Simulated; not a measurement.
# Quasiparticle gap of AsP (honeycomb bilayer), part 2 of 2

How far does one-shot GW move the PBE gap of AsP (honeycomb bilayer)?

PBE, then G0W0 on it, plane waves, PAW. Known limits of the many-body steps: not at the basis limit; coarse mesh for a sheet; no spin-orbit coupling.

So far. Step 3 (Bands along the symmetry lines): The gap is indirect, with the least direct gap 0.78 eV higher.

### 4. One-shot GW

G0W0 replaces the xc potential by the self-energy, built once from these orbitals. Only a window of levels is corrected, while the sums run over the empty bands that the input names.

This step: G0W0 on PBE, plane waves, PAW.

File input.yaml:

```yaml
crystal:
  lattice:
    - [3.4288969082, 0.0, 0.0]
    - [-1.7144484541, 2.9695118294, 0.0]
    - [0.0, 0.0, 34.6]
  atoms:
    - { symbol: P, position: [0.3333333333, 0.6666666667, 0.4559815714] }
    - { symbol: As, position: [0.6666666667, 0.3333333333, 0.417764162] }
    - { symbol: P, position: [0.3333333333, 0.6666666667, 0.582235838] }
    - { symbol: As, position: [0.6666666667, 0.3333333333, 0.5440271961] }
  periodic: [true, true, false]
kpoints:
  mp_grid: { grid: [6, 6, 1] }
hamiltonian:
  xc: pbe
scf:
  occupations: { method: fixed }
  convergence: { dr2_threshold: 1.0e-10 }
gw:
  n_empty_bands: 519
  ecut_chi: 75.0
  qp_bands: [v2, c2]
  qp_kpoints: band_edges
  screening: { model: contour_deformation }
```

Started as:

```bash
> dft run input.yaml --threads 4 --pin off --max-ram 17510MiB --backend cpu --events-out ev --progress --plain --runs-dir out
```

Numbers of over 12 decimals in the logs are rounded to 6 here.

Log:

```text
[...]
Crystal: 4 atoms, lattice volume = 352.302 Å³
Basis set: ecut = 420 eV, 6859 PW (Γ)
Bands: 24, of which v1, the nominal top of the filled ones, is band 20 counted from 1 (19 counted from 0)
Symmetry: 6 space group operations
[...]
k-points: 7 of 36 (time reversal used)
[...]
SCF iter   1: F=—  HF=-11223.334628 eV  |F-HF|=—  |Δ(HF+E_count)|=         —  Δρ=1.29e-3  dr2=1.17e-1  ethr=1.77e-3  ⟨swp⟩=6.6  Hψ=810  notcnv=0  defer=13
[...]
SCF iter  11: F=-11223.319908 eV  HF=-11223.319908 eV  |F-HF|=4.73e-11  |Δ(HF+E_count)|=  8.51e-10  Δρ=7.09e-8  dr2=2.26e-11  ethr=1.00e-12  ⟨swp⟩=11.1  Hψ=828  notcnv=0
SCF 1 converged in 11 iterations: F = -11223.319908 eV  dr2 = 2.26e-11
[...]
G₀W₀ screening: q 1/7
[... further progress lines ...]
SCF converged after 11 iterations
Free energy (F): -11223.319908 eV
[...]
Internal energy: -11223.319908 eV  (E = F + TS)
E sigma→0 (E₀):  -11223.319908 eV
Fermi energy:    -5.149876 eV
[...]
--- Band table (eV; the first three rows and the last of 7) ---
  k-point 0: bands = [... 16 lower, -5.9523, -5.5582, -5.5582, -5.2029, -3.0719, -2.4619, -2.1789, -2.1789]
  k-point 1: bands = [... 16 lower, -6.7025, -6.6836, -6.2866, -5.1499, -3.3337, -2.8352, -1.4564, -1.1342]
  k-point 2: bands = [... 16 lower, -7.6320, -7.2329, -6.5653, -6.1747, -4.3211, -3.4178, -2.0130, -1.1501]
  k-point 6: bands = [... 16 lower, -8.1706, -8.1479, -7.3116, -7.2156, -4.2897, -3.1714, -1.4712, -1.3114]
--- G₀W₀: contour deformation, 7 samples at zero and on the imaginary axis and 2 off it, 36 q-points, 519 empty bands' worth ---
  eigenvalues of the whole cell's RPA ε∞ on this k-mesh (on a slab, of 1 + 4πα/V) = 1.2178, 4.6197, 4.6197; static W/v taken at q = 0 is 0.405831
  gw.qp_kpoints: band_edges: 6 of 7 stored k-points solved, in 1 pass; an edge of the gap read off the rows below is read off those points alone
    valence top: of the k-points left out ik 5 came nearest to being solved in a further pass, in band 20 (counted from 1, as in the quasiparticle table): it holds the edge there only if its correction is more favourable than any solved in that band by at least 1.387 eV; those differ by 0.042 eV
    conduction bottom: of the k-points left out ik 5 came nearest to being solved in a further pass, in band 21 (counted from 1, as in the quasiparticle table): it holds the edge there only if its correction is more favourable than any solved in that band by at least 1.037 eV; those differ by 0.334 eV
    ik  band        ε_KS         Σx   Σc(E_QP)       V_xc       Z   E_QP_lin       E_QP  E_QP is
     0    19     -5.5582   -16.5273     1.1023   -15.0651  0.7412    -5.9207    -5.9181  root
     0    20     -5.2029   -14.2797     1.0606   -12.7424  0.7351    -5.6854    -5.6797  root
     0    21     -3.0719   -10.0423    -3.9448   -14.6063  0.7559    -2.4407    -2.4528  root
     0    22     -2.4619   -10.0514    -4.0974   -14.7647  0.7483    -1.8353    -1.8461  root
     1    19     -6.2866   -16.3811     1.3282   -14.6578  0.7329    -6.6826    -6.6816  root
     1    20     -5.1499   -14.9443     1.0957   -13.3896  0.7342    -5.6136    -5.6089  root
     1    21     -3.3337    -9.0852    -3.7065   -13.2792  0.7421    -2.8413    -2.8463  root
     1    22     -2.8352    -8.9340    -3.7985   -13.2159  0.7395    -2.3474    -2.3517  root
     2    19     -6.5653   -15.3985     1.5488   -13.3697  0.7208    -7.0532    -7.0453  root
     2    20     -6.1747   -15.2547     1.4648   -13.3198  0.7189    -6.6491    -6.6447  root
     2    21     -4.3211    -8.4872    -3.3184   -12.1650  0.7548    -3.9593    -3.9618  root
     2    22     -3.4178    -8.5555    -3.5853   -12.5345  0.7467    -3.0201    -3.0241  root
     3    19     -7.5924   -16.5726     1.9026   -14.2187  0.7199    -8.0528    -8.0437  root
     3    20     -6.9091   -15.4143     1.7679   -13.1534  0.7069    -7.4061    -7.4022  root
     3    21     -3.9905    -8.3177    -3.5613   -12.2488  0.7532    -3.6175    -3.6208  root
     3    22     -3.6314    -8.2280    -3.6018   -12.2136  0.7503    -3.2465    -3.2476  root
     4    19     -6.3850   -14.9626     1.6136   -12.8244  0.7185    -6.9193    -6.9097  root
     4    20     -5.5939   -15.5034     1.2725   -13.7795  0.7274    -6.0480    -6.0451  root
     4    21     -2.8140    -8.8724    -3.6465   -12.9483  0.7375    -2.3809    -2.3847  root
     4    22     -2.3463    -8.6153    -3.8779   -12.9434  0.7379    -1.8860    -1.8961  root
     6    19     -7.3116   -16.1485     1.8863   -13.7835  0.7250    -7.7979    -7.7903  root
     6    20     -7.2156   -16.0732     2.0836   -13.5180  0.6882    -7.6835    -7.6871  root
     6    21     -4.2897    -7.2974    -3.2723   -10.8549  0.7526    -4.0031    -4.0046  root
     6    22     -3.1714    -7.5898    -3.6716   -11.6340  0.7363    -2.7942    -2.7988  root
```

It took 5.5 min on 4 threads of Arm Neoverse V2, shared host; peak memory 5.6 GiB.

Numbers from this step:

- bands summed: 539
- plane waves in the screening matrix: 559
- q-points in the mesh: 36
- G0W0 gap on the mesh: 1.604 eV
- k of the valence top: 0, 0.1667, 0
- k of the conduction bottom: 0.3333, 0.3333, 0
- starting gap on the mesh: 0.8288 eV
- Z at the valence top: 0.7342
- Z at the conduction bottom: 0.7526
- least direct G0W0 gap on the computed points: 2.683 eV

The gap on the mesh goes from 0.83 eV to 1.60 eV, a correction of +0.78 eV, though a band edge has moved to another state. The start differs from the 0.77 eV found before because this mesh misses an edge.

Limits: finite bands, cutoff and mesh; coarse mesh for a sheet; no spin-orbit coupling. v1 is the top filled band, c1 the lowest empty one. Levels before and after the correction, in eV, zero at the valence-band top of each column:

```
           conduction bottom  valence top
Kohn-Sham               0.83         0.00
     G0W0               1.60         0.00
```

```
                        level  occupation  energy (eV)
Kohn-Sham      (0 0.167 0) v2           2       -1.137
Kohn-Sham      (0 0.167 0) v1           2        0.000
Kohn-Sham      (0 0.167 0) c1           0        1.816
Kohn-Sham      (0 0.167 0) c2           0        2.315
Kohn-Sham  (0.333 0.333 0) v2           2       -2.162
Kohn-Sham  (0.333 0.333 0) v1           2       -2.066
Kohn-Sham  (0.333 0.333 0) c1           0        0.860
Kohn-Sham  (0.333 0.333 0) c2           0        1.979
     G0W0      (0 0.167 0) v2           2       -1.073
     G0W0      (0 0.167 0) v1           2        0.000
     G0W0      (0 0.167 0) c1           0        2.763
     G0W0      (0 0.167 0) c2           0        3.257
     G0W0  (0.333 0.333 0) v2           2       -2.181
     G0W0  (0.333 0.333 0) v1           2       -2.078
     G0W0  (0.333 0.333 0) c1           0        1.604
     G0W0  (0.333 0.333 0) c2           0        2.810
```

How the two edges are built up, in eV (the quasiparticle level is the starting level plus Σx plus Σc less Vxc):

```
 run               edge  start      Σx     Σc     Vxc     Z     QP
G0W0        valence top  -5.15  -14.94   1.10  -13.39  0.73  -5.61
G0W0  conduction bottom  -4.29   -7.30  -3.27  -10.85  0.75  -4.00
```

 Where G0W0 reorders the edges (G0W0), the two states listed lie further apart at the start than the starting gap.

### 5. What spin-orbit coupling does to the gap

The many-body steps leave out spin-orbit coupling, so its effect is taken from a two-component run, with twice the bands.

This step: DFT, PBE with spin-orbit coupling, plane waves, PAW.

input.yaml, the sections that differ from step 4:

```yaml
kpoints:
  mp_grid: { grid: [6, 6, 1] }
  band_path:
    path:
      - [0.0, 0.0, 0.0]
      - [0.5, 0.0, 0.0]
      - [0.3333333333, 0.3333333333, 0.0]
      - [0.0666666667, 0.0666666667, 0.0]
      - [0.35, 0.0, 0.0]
      - [0.25, 0.0, 0.0]
    npoints: 1
scf:
  occupations: { method: fermi_dirac, width: 0.02 }
  n_extra_bands: 10
magnetization:
  noncollinear: true
  spin_orbit: true
output:
  eigenvalues: true
  forces: true
  stress: true
  write_density: true
  write_potential: true
  elf: true
  volumetric_format: npy
# crystal, hamiltonian: as in step 4
# gw: removed
```

Log:

```text
[...]
non-collinear run that drives no moment, with spin-orbit: no starting moment large enough to seed its density (crystal.atoms[].spin), no starting occupations that ask for one, no magnetisation constraint and no magnetic field, so the semilocal B_xc is pinned to zero
Crystal: 4 atoms, lattice volume = 352.302 Å³
Basis set: ecut = 420 eV, 6859 PW (Γ), exchange–correlation on 48×48×480 points (8 copies of the dense FFT grid, shifted against one another)
Bands: 50, of which v1, the nominal top of the filled ones, is band 40 counted from 1 (39 counted from 0)
Symmetry: 6 space group operations + 6 with time reversal
[...]
k-points: 7 of 36 (time reversal used)
Projection manifold: j_resolved (fully-relativistic pseudo-atomic orbitals)
[...]
SCF iter   1: F=—  HF=-11223.769524 eV  |F-HF|=—  |Δ(HF+E_count)|=         —  Δρ=1.66e-2  dr2=1.24e0  dr2_m=0.00e0 (ungated)  ethr=3.10e-3  |M|=0.00e0 ∫|m|=0.00e0 μB  |m|>n=0.0e0 m-floor=0.0e0 τ_xc=0.0e0  β_m=0.30  ⟨swp⟩=11.0  Hψ=2077  notcnv=0
[...]
spin=Noncollinear: Resta preconditioning applied to the charge; magnetization (m_x, m_y, m_z) channels mix plain (no charge-response kernel on spin).
SCF iter   2: F=—  HF=-11223.652635 eV  |F-HF|=—  |Δ(HF+E_count)|=   1.17e-1  Δρ=1.13e-2  dr2=5.29e-1  dr2_m=0.00e0 (ungated)  ethr=3.10e-3  |M|=0.00e0 ∫|m|=0.00e0 μB  |m|>n=0.0e0 m-floor=0.0e0 τ_xc=0.0e0  β_m=0.36  ⟨swp⟩=2.9  Hψ=491  notcnv=0  defer=26
[...]
SCF iter  10: F=-11223.579841 eV  HF=-11223.579841 eV  |F-HF|=1.82e-9  |Δ(HF+E_count)|=   1.73e-7  Δρ=1.76e-6  dr2=2.06e-8  dr2_m=0.00e0 (ungated)  ethr=2.50e-10  |M|=0.00e0 ∫|m|=0.00e0 μB  |m|>n=0.0e0 m-floor=0.0e0 τ_xc=0.0e0  ⟨swp⟩=25.6  Hψ=3514  notcnv=0
SCF 1 converged in 10 iterations: F = -11223.579841 eV  dr2 = 2.06e-8
[...]
SCF converged after 10 iterations
Magnetization: |M| = 0.0000 μB,  M = (+0.0000, +0.0000, +0.0000) μB
Absolute magnetization: 0.0000 μB (∫|m|)
  site 0: m = (+0.0000, +0.0000, +0.0000) μB, |m| = 0.0000 μB  (R = 0.98 Å)
  site 1: m = (+0.0000, +0.0000, +0.0000) μB, |m| = 0.0000 μB  (R = 0.98 Å)
  site 2: m = (+0.0000, +0.0000, +0.0000) μB, |m| = 0.0000 μB  (R = 0.98 Å)
  site 3: m = (+0.0000, +0.0000, +0.0000) μB, |m| = 0.0000 μB  (R = 0.98 Å)
Free energy (F): -11223.579841 eV
[...]
Internal energy: -11223.579841 eV  (E = F + TS)
E sigma→0 (E₀):  -11223.579841 eV
Fermi energy:    -4.736405 eV
[...]
--- Forces (eV/Å), atoms counted from 1 ---
  atom   1  P      0.00000000     0.00000000    -0.09165388
  atom   2  As     0.00000000     0.00000000    -0.06626767
  atom   3  P      0.00000000     0.00000000     0.05177453
  atom   4  As     0.00000000     0.00000000     0.10617331
  max |Σ_I F_I| component: 2.63e-5 eV/Å
--- 2D stress c σ (N/m, compression-positive) ---
        2.030406       0.000000       0.000000
        0.000000       2.030406       0.000000
        0.000000       0.000000       0.000000
  P = ½ c Tr σ = 2.0304 N/m
--- Band table (eV; the first three rows and the last of 7) ---
  k-point 0: bands = [... 36 lower, -5.4891, -5.4891, -5.1899, -5.1899, -3.0745, -3.0745, -2.4715, -2.4715, ... 6 higher]
  k-point 1: bands = [... 36 lower, -6.2890, -6.2874, -5.1626, -5.1340, -3.3450, -3.3233, -2.8535, -2.8213, ... 6 higher]
  k-point 2: bands = [... 36 lower, -6.5870, -6.5380, -6.1941, -6.1522, -4.3387, -4.3016, -3.4405, -3.3963, ... 6 higher]
  k-point 6: bands = [... 36 lower, -7.3420, -7.3046, -7.2240, -7.1865, -4.3149, -4.2631, -3.2029, -3.1409, ... 6 higher]
  ° read free of the cell's end (the report's vacuum.weakly_bound_levels)
```

It took 15 s on 4 threads; peak memory 1.6 GiB.

This step gave:

- gap: 0.7405 eV
- valence top at: k = (0.067, 0.067, 0.000)
- conduction bottom at: k = (0.350, 0.000, 0.000)
- least direct gap: 1.506 eV
- cell height: 34.6 Å
- thickness between outer atoms: 5.691 Å
- ionisation potential (top face): 5.524 eV
- electron affinity (top face): 4.784 eV

The gap stands −0.03 eV against PBE.

With spin-orbit coupling the PBE gap goes from 0.767 eV to 0.740 eV, a change of −0.026 eV, read at the same corners and edge points and on the mesh. Added to the G0W0 gap, 1.604 eV, it gives 1.578 eV.

### 6. Outcome

```yaml
pbe_gap: 0.77 eV, indirect
g0w0_gap_on_the_mesh: 1.60 eV, from k = (0.000, 0.167, 0.000) to k = (0.333, 0.333, 0.000)
with_the_spin_orbit_change: 1.58 eV
gw_settings: 6×6×1 mesh, 519 empty bands, screening to 75 eV
known_limits: not at the basis limit; coarse mesh for a sheet
```

G0W0 changes the gap by +0.78 eV, from 0.83 eV to 1.60 eV on the mesh. The two states that bound the G0W0 gap shift by −0.46 and +0.29 eV on the run's own scale; in a sheet such absolute shifts are far from their band limit. G0W0 reorders the edges: its gap runs from (0.000, 0.167, 0.000) to (0.333, 0.333, 0.000), states that lie 0.86 eV apart in PBE. Like for like they move by +0.74 eV; the correction varies over the zone, so a rigid shift is only rough here. Z is 0.73 and 0.75 at the edges, as usual for well-defined quasiparticles. The GW step took 5.5 min, about 88 times the 3.8 s of the PBE step. The run is at finite bands, cutoff and mesh; with a second rung (230 bands and 41 eV gave 1.46 eV, 539 bands and 75 eV 1.60 eV), a line in one over the bands estimates the limit at 1.71 eV on this mesh. The mesh in the plane is coarse for a sheet; gap and any exciton binding can still move on denser ones.

[Paths, hosts, dates, memory and timing lines, banners, echoed tables and standing remarks are left out of the program output.]

[Logs are printed without paths, hosts, clocks, repeated set-up lines and the standing remarks that a program may print on its own settings, such as how far it seeks lower states.]

[Runs of the session that timed out or met a known fault of the program may be left out.]

[Cells called generated may have been cut or substituted from an entry of the Crystallography Open Database or the Materials Project.]

[Hosts, paths, dates, database ids (printed as entryN), source tags and the programs' standing remarks are cut or masked in the printed files.]
